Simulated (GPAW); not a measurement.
Records of electronic-structure calculations.

```
! title: Si/Al(100) in an electric field
! method: GPAW, PAW setups; slab in vacuum (and 2 further levels or steps)
! program: GPAW 26.7.0
! settings of one run: mode pw, cutoff 400 eV, PBE, k mesh (11, 11), fermi-dirac smearing, smearing width 0.1 eV, nbands 200, dipole on, probe 4.8 Å
! cost: 10 runs, 21 min in all on 1 thread of Arm Neoverse N1, shared host (the runs of this entry)
! notes: The in-plane lattice was kept as typed, which isn’t the functional’s own and leaves some strain; spin-orbit coupling and temperature are left out.
! work function, upper and lower face: 4.649 and 4.291 eV
! dipole along the normal: -0.0163 e Å
! induced dipole per field: 0.504 e Å per V/Å
! out-of-plane polarisability per area, α/(ε0 A): 11.1 Å
CELL_PARAMETERS angstrom
2.86378 0.00000 0.00000
0.00000 2.86378 0.00000
0.00000 0.00000 21.42906
ATOMIC_POSITIONS crystal
Al 0.50000 0.50000 0.32666
Al 0.00000 0.00000 0.42116
Al 0.50000 0.50000 0.51657
Al 0.00000 0.00000 0.61312
Si 0.50000 0.50000 0.70156
```

[Logs are printed without paths, hosts, clocks, repeated set-up lines and the standing remarks that a program may print on its own settings, such as how far it seeks lower states.]

[Hosts, paths, dates, database ids (printed as entryN), source tags and the programs' standing remarks are cut or masked in the printed files.]
